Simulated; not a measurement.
# Simulated STM of Y2NS2 MXene, 2 layers, AA, part 2 of 2

What would an STM show on Y2NS2 MXene, 2 layers, AA at several biases?

Plane-wave DFT, PBE-D4, built-in PAW (the session's first sound run).

So far, work function, upper face (eV): step 3 (images and spectra) 7.19.

### Step 4. Another functional: hamiltonian.xc = "rpbe"

This step: plane-wave DFT, RPBE, built-in PAW; Tersoff-Hamann images, but for the change named below.

The geometry is kept and the functional is RPBE; other changes against the main runs: but for the change named below files and no dispersion term, which doesn't act on the electrons.

input.yaml

```yaml
crystal:
  lattice:
    - [3.687390915, 0.0, 0.0]
    - [-1.8436954575, 3.1933742061, 0.0]
    - [0.0, 0.0, 31.4397309281]
  atoms:
    - { symbol: S, position: [0.3333333333, 0.6666666667, 0.2703585479] }
    - { symbol: "Y", position: [0.6666666667, 0.3333333333, 0.3195244464] }
    - { symbol: "N", position: [0.0, 0.0, 0.3643961965] }
    - { symbol: "Y", position: [0.3333333333, 0.6666666667, 0.4074288961] }
    - { symbol: S, position: [0.6666666667, 0.3333333333, 0.457322132] }
    - { symbol: S, position: [0.3333333333, 0.6666666667, 0.542677868] }
    - { symbol: "Y", position: [0.6666666667, 0.3333333333, 0.5925711039] }
    - { symbol: "N", position: [0.0, 0.0, 0.6356038035] }
    - { symbol: "Y", position: [0.3333333333, 0.6666666667, 0.6804755536] }
    - { symbol: S, position: [0.6666666667, 0.3333333333, 0.7296414521] }
kpoints:
  mp_grid: { grid: [24, 24, 1] }
hamiltonian:
  xc: rpbe
scf:
  occupations: { method: fermi_dirac, width: 0.05 }
  convergence: { dr2_threshold: 1.0e-09 }
  n_extra_bands: 18
efield:
  axis: 3
  dipole_correction: true
  ramp_position: 0.97
  ramp_width: 0.06
output:
  band_densities: [{ e_range: [-2.0, 0] }, { e_range: [0, 2.0] }]
  write_potential: true
  write_density: true
  volumetric_format: npy
```

Launch:

```bash
$ dft run input.yaml --threads 4 --pin off --max-ram 6144MiB --backend cpu --events-out ev --progress --plain --runs-dir out
```

Run time: 46 s. Hardware: 4 threads of Arm Neoverse V1, shared host; peak memory 1.7 GiB; 3 min of CPU time.

Numbers from this step:

- energy at zero smearing: -19828.2484 eV
- work function, upper face: 7.125 eV
- dipole along the normal: -1.54e-6 e·Å
- decay constant at -2 V: 1.586 Å⁻¹
- decay constant at +2 V: 1.367 Å⁻¹

Tip height over the top atom over a1 and a2. Constant current at the density 2.801e-05 e/Å^3, sample bias -2 V.

Ten even steps from '_' (3.31 Å) to '@' (3.68 Å):
```
______....::----====++++++++++====----::....______
____....::::------============------::::....______
........::::::------------------::::::............
....::::::::::::::::::::::::::::::::::::..........
::::::::::::::::::::::::::::::::::::::::::::::::::
------::::::::............::::::::----------------
==------::::..............::::------==============
====----::::............::::----====++++++++++++++
++====--::::..........::::--====++++************++
++++==--::::........::::--==++++****##########****
**++==--::::......::::--==++****####%%%%%%%%####**
**++==--::::....::::--==++**####%%%%%%%%%%%%%%####
**++==--::::::::::--==++**####%%%%@@@@@@@@%%%%####
**++==--::::::::--==++**####%%%%@@@@@@@@@@%%%%####
++==----::::::----==++**##%%%%@@@@@@@@@@@@%%%%##**
++==--::::::::--==++**##%%%%@@@@@@@@@@@@@@%%%%##**
==----::::::----==++**##%%@@@@@@@@@@@@@@@@%%##**++
==--::::::::--==++**##%%%%@@@@@@@@@@@@@@%%%%##**++
--::::..::::--==++**##%%%%@@@@@@@@@@@@%%%%##**++==
::........::--==++**##%%%%@@@@@@@@@@%%%%##**++==--
..........::--==++**##%%%%%%%%%%%%%%%%##**++==--::
..____....::--==++**####%%%%%%%%%%####**++==--::..
______....::--==++****############****++==--::....
______....::--==++++****######****++++==--::....__
______....::--====++++********++++====--::....____
```
Columns: a1 from 0 to 0.96; rows upwards: a2 from 0 to 0.96.

Tip height over the top atom over a1 and a2. Constant current at the density 3.839e-06 e/Å^3, sample bias +2 V.

Values in Å, 12 rows by 16 columns, each cell a mean:
```
3.39 3.40 3.41 3.43 3.44 3.46 3.47 3.47 3.47 3.47 3.45 3.44 3.42 3.41 3.40 3.39
3.42 3.41 3.41 3.40 3.40 3.40 3.40 3.40 3.40 3.40 3.41 3.41 3.41 3.42 3.42 3.42
3.45 3.43 3.41 3.38 3.36 3.35 3.34 3.35 3.36 3.39 3.41 3.43 3.45 3.46 3.47 3.46
3.48 3.45 3.41 3.37 3.33 3.32 3.32 3.35 3.38 3.43 3.46 3.49 3.51 3.52 3.52 3.51
3.50 3.46 3.41 3.36 3.33 3.33 3.35 3.40 3.44 3.49 3.53 3.56 3.58 3.58 3.57 3.54
3.51 3.47 3.41 3.37 3.35 3.37 3.41 3.47 3.52 3.56 3.59 3.62 3.62 3.62 3.59 3.56
3.51 3.46 3.41 3.38 3.39 3.42 3.47 3.53 3.58 3.62 3.64 3.65 3.65 3.63 3.60 3.57
3.49 3.44 3.41 3.40 3.43 3.48 3.53 3.58 3.62 3.65 3.66 3.66 3.65 3.63 3.59 3.55
3.46 3.43 3.41 3.42 3.46 3.51 3.56 3.61 3.63 3.65 3.66 3.65 3.63 3.60 3.56 3.52
3.43 3.41 3.41 3.44 3.48 3.53 3.57 3.61 3.63 3.64 3.64 3.62 3.60 3.56 3.51 3.47
3.40 3.40 3.41 3.45 3.49 3.53 3.56 3.58 3.60 3.60 3.59 3.57 3.54 3.50 3.46 3.43
3.38 3.39 3.41 3.44 3.47 3.50 3.52 3.54 3.54 3.54 3.53 3.50 3.47 3.44 3.41 3.39
```
Columns: a1 from 0 to 0.96; rows upwards: a2 from 0 to 0.96.

The work function comes to 7.12 eV, -0.07 eV from the first level.

### Step 5. Another functional: hamiltonian.xc = "lda"

This step: plane-wave DFT, LDA, built-in PAW; Tersoff-Hamann images, but for the change named below.

The geometry is kept and the functional is LDA; other changes against the main runs: but for the change named below files and no dispersion term, which doesn't act on the electrons.

Changes to input.yaml since step 4:

```diff
@@ -19,3 +19,3 @@
 hamiltonian:
-  xc: rpbe
+  xc: lda
 scf:
```

It took 47 s on 4 threads; peak memory 1.6 GiB; 3.1 min of CPU time.

This step gave:

```yaml
energy_at_zero_smearing: -19222.2293 eV
work_function_upper_face: 7.376 eV
dipole_along_the_normal: -5.46e-7 e·Å
decay_constant_at_minus_2_v: 1.613 Å⁻¹
decay_constant_at_plus_2_v: 1.410 Å⁻¹
```

Tip height over the top atom over a1 and a2. Constant current at the density 2.454e-05 e/Å^3, sample bias -2 V.

Values in Å, 12 rows by 16 columns, each cell a mean:
```
3.33 3.34 3.37 3.40 3.44 3.46 3.48 3.49 3.49 3.48 3.46 3.43 3.39 3.36 3.34 3.32
3.37 3.38 3.39 3.40 3.41 3.42 3.43 3.43 3.43 3.42 3.41 3.39 3.38 3.38 3.37 3.37
3.43 3.42 3.41 3.40 3.39 3.38 3.38 3.39 3.39 3.40 3.41 3.42 3.43 3.44 3.44 3.44
3.48 3.45 3.42 3.40 3.37 3.36 3.37 3.38 3.41 3.44 3.46 3.49 3.50 3.51 3.51 3.50
3.51 3.48 3.43 3.40 3.37 3.37 3.39 3.42 3.46 3.51 3.54 3.56 3.57 3.58 3.57 3.55
3.53 3.48 3.43 3.40 3.38 3.40 3.43 3.48 3.53 3.57 3.60 3.62 3.63 3.62 3.60 3.57
3.52 3.47 3.42 3.40 3.40 3.44 3.49 3.54 3.59 3.63 3.65 3.66 3.66 3.64 3.61 3.57
3.49 3.44 3.41 3.40 3.43 3.48 3.53 3.59 3.62 3.66 3.67 3.67 3.66 3.64 3.60 3.55
3.45 3.41 3.39 3.41 3.45 3.51 3.56 3.61 3.64 3.66 3.67 3.66 3.64 3.61 3.56 3.51
3.39 3.37 3.37 3.41 3.46 3.52 3.57 3.61 3.63 3.65 3.64 3.63 3.60 3.56 3.50 3.45
3.34 3.34 3.36 3.41 3.47 3.52 3.56 3.59 3.60 3.61 3.60 3.57 3.53 3.49 3.43 3.38
3.31 3.33 3.36 3.41 3.46 3.50 3.53 3.55 3.55 3.55 3.53 3.50 3.46 3.41 3.36 3.33
```
Columns: a1 from 0 to 0.96; rows upwards: a2 from 0 to 0.96.

Tip height over the top atom over a1 and a2. Constant current at the density 3.919e-06 e/Å^3, sample bias +2 V.

Ten even steps from '0' (3.27 Å) to '9' (3.68 Å):
```
3333334445555555444333333
3333333344444444333333333
3333333333333333333333333
3333322222222222233333333
4333222111111122233344444
4433221100001122334445554
5433211000001123345555555
5443210000001234455666665
5543210000012345566777766
5543210000123455677777776
6543210001234566778888776
6543211112345677888888877
6543211123456778899998877
6543222234567789999999877
5543222345567899999999876
5433223345678899999998876
5433333456778999999998776
5433334556788999999988765
4333334567788999999887765
4333344567788999998877654
3333345567788899888776554
3333345567778888877765543
3333345566777777776655433
3333344556667776665544333
2333344555566665555443333
```
Columns: a1 from 0 to 0.96; rows upwards: a2 from 0 to 0.96.

The work function comes to 7.38 eV, +0.18 eV from the first level.

### Step 6. A changed input

This step: plane-wave DFT, PBE-D4, built-in PAW; Tersoff-Hamann images.

A run with a changed input: it repeats the earlier run that gave the images with kpoints.mp_grid.grid from [24, 24, 1] to [5, 5, 1]; its output block differs too.

Changes to input.yaml since step 5:

```diff
@@ -17,5 +17,6 @@
 kpoints:
-  mp_grid: { grid: [24, 24, 1] }
+  mp_grid: { grid: [5, 5, 1] }
 hamiltonian:
-  xc: lda
+  xc: pbe
+  dispersion: d4
 scf:
```

The job ended after 4.2 s (4 threads; peak memory 0.73 GiB).

```
                                    quantity  this run  earlier run  difference
              work function, upper face (eV)     7.157        7.195      -0.037
                decay constant at -2 V (Å⁻¹)     1.593        1.594     -7.0e-4
corrugation at -2 V, setpoint from 3.5 Å (Å)    0.3702       0.3714     -0.0012
                decay constant at +2 V (Å⁻¹)     1.393        1.382       0.011
corrugation at +2 V, setpoint from 3.5 Å (Å)    0.4264       0.3804       0.046
```

What moves beyond 0.01 in its unit (for the dipole 0.5 % and 5e-5 e·Å, for corrugations under 0.1 Å a tenth of their size): corrugation at +2 V, setpoint from 3.5 Å (+0.046 Å), work function, upper face (-0.0374 eV) and decay constant at +2 V (+0.0108 Å⁻¹).

The change shows in the results, which are not taken further.

### Step 7. Varying the input: efield.amplitude = 0.02

Another changed input: it repeats the earlier run that gave the images with efield.amplitude to 0.02; its output block differs too.

Changes to input.yaml since step 6:

```diff
@@ -17,3 +17,3 @@
 kpoints:
-  mp_grid: { grid: [5, 5, 1] }
+  mp_grid: { grid: [24, 24, 1] }
 hamiltonian:
@@ -30,2 +30,3 @@
   ramp_width: 0.06
+  amplitude: 0.02
 output:
```

It took 51 s on 4 threads; peak memory 1.7 GiB; 3.4 min of CPU time.

This step gave:

| Property | Result |
| --- | --- |
| energy at zero smearing | -19787.0428 eV |
| dipole along the normal | 0.02121 e·Å |
| decay constant at -2 V | 1.600 Å⁻¹ |
| decay constant at +2 V | 1.389 Å⁻¹ |

Tip height over the top atom over a1 and a2. Constant current at the density 2.568e-05 e/Å^3, sample bias -2 V.

Values in Å, 12 rows by 16 columns, each cell a mean:
```
3.32 3.34 3.37 3.40 3.43 3.46 3.48 3.49 3.49 3.48 3.45 3.43 3.39 3.36 3.33 3.32
3.37 3.38 3.39 3.40 3.41 3.42 3.42 3.43 3.42 3.41 3.40 3.39 3.38 3.37 3.37 3.37
3.43 3.42 3.40 3.39 3.39 3.38 3.38 3.38 3.39 3.40 3.41 3.42 3.43 3.44 3.44 3.44
3.48 3.45 3.42 3.39 3.37 3.36 3.36 3.38 3.40 3.44 3.46 3.49 3.50 3.51 3.51 3.50
3.51 3.48 3.43 3.39 3.37 3.36 3.38 3.42 3.46 3.50 3.54 3.56 3.58 3.58 3.57 3.55
3.53 3.48 3.43 3.39 3.38 3.40 3.43 3.48 3.53 3.57 3.60 3.62 3.63 3.62 3.60 3.57
3.52 3.47 3.42 3.40 3.40 3.44 3.49 3.54 3.59 3.63 3.65 3.66 3.66 3.64 3.61 3.58
3.49 3.44 3.40 3.40 3.43 3.48 3.53 3.59 3.63 3.66 3.67 3.68 3.66 3.64 3.60 3.55
3.45 3.40 3.39 3.40 3.45 3.51 3.56 3.61 3.64 3.67 3.67 3.66 3.64 3.61 3.56 3.51
3.39 3.36 3.37 3.41 3.46 3.52 3.57 3.61 3.64 3.65 3.65 3.63 3.60 3.56 3.50 3.45
3.34 3.33 3.36 3.41 3.47 3.52 3.56 3.59 3.61 3.61 3.60 3.57 3.53 3.49 3.43 3.38
3.31 3.32 3.36 3.41 3.46 3.50 3.53 3.55 3.56 3.55 3.53 3.50 3.46 3.41 3.36 3.33
```
Columns: a1 from 0 to 0.96; rows upwards: a2 from 0 to 0.96.

Tip height over the top atom over a1 and a2. Constant current at the density 3.647e-06 e/Å^3, sample bias +2 V.

Ten even steps from '0' (3.29 Å) to '9' (3.67 Å):
```
2222333444555554443332222
2222333334444443333322222
2222223333333333322222222
3332222222222222222333333
3332221111111112223334444
4333211100001112333444444
4433211000001123344555555
5433210000001233455666665
5443210000012344566677666
5543210000123455677777776
6543210001234566778888776
6543211112345667888888876
6543211123456778899998877
6543211234566788999998876
5433222334567889999998876
5433223345678899999998876
5432223456778999999998776
4332233456788999999988765
4332334566788999999887665
3322334567788999998877654
3222344567788888888776544
2222344566778888877665443
2222344566777777776654432
2222344556666766665544322
2222334455566665554433222
```
Columns: a1 from 0 to 0.96; rows upwards: a2 from 0 to 0.96.

```
                                    quantity  this run  earlier run  difference
               dipole along the normal (e·Å)   0.02121     -2.83e-6       0.021
                decay constant at -2 V (Å⁻¹)     1.600        1.594      0.0059
corrugation at -2 V, setpoint from 3.5 Å (Å)    0.3709       0.3714     -4.6e-4
                decay constant at +2 V (Å⁻¹)     1.389        1.382      0.0068
corrugation at +2 V, setpoint from 3.5 Å (Å)    0.3797       0.3804     -6.6e-4
```

The applied field differs between the two, so the dipoles differ in any case.

### Step 8. Summary of results

* work function: 7.19 eV
* filled states, sample bias -1.2 V, setpoint the mean density at 3.5 Å: corrugation 0.50 Å, highest over S
* filled states, sample bias -2 V, setpoint the mean density at 3.5 Å: corrugation 0.37 Å, highest over S
* filled states, sample bias -2.8 V, setpoint the mean density at 3.5 Å: corrugation 0.34 Å, highest over S
* empty states, sample bias +1.2 V, setpoint the mean density at 3.5 Å: corrugation 0.30 Å, highest over S
* empty states, sample bias +2 V, setpoint the mean density at 3.5 Å: corrugation 0.38 Å, highest over S
* empty states, sample bias +2.8 V, setpoint the mean density at 3.5 Å: corrugation 0.44 Å, highest over S

In words: The bright spots lie over S in the filled states and over S in the empty states, with corrugations from 0.30 to 0.50 Å. Between 3 and 5 Å the density falls as exp(−2κz) with κ from 1.31 to 1.60 Å⁻¹, so the current drops by a factor of 14 to 24 per ångström. The Tersoff-Hamann model takes an s-wave tip and leaves out forces between tip and sample. The first relaxation ran with spin and lost its moment, and the later runs have none; other magnetic states were not tried. Spin-orbit coupling is left out. The MXene's terminations sit over the metal atoms of its far layer; the site over carbon or nitrogen, which some compounds prefer, was not run.

[Logs are printed without paths, hosts, clocks, repeated set-up lines and the standing remarks that a program may print on its own settings, such as how far it seeks lower states.]

[Hosts, paths, dates, database ids (printed as entryN), source tags and the programs' standing remarks are cut or masked in the printed files.]
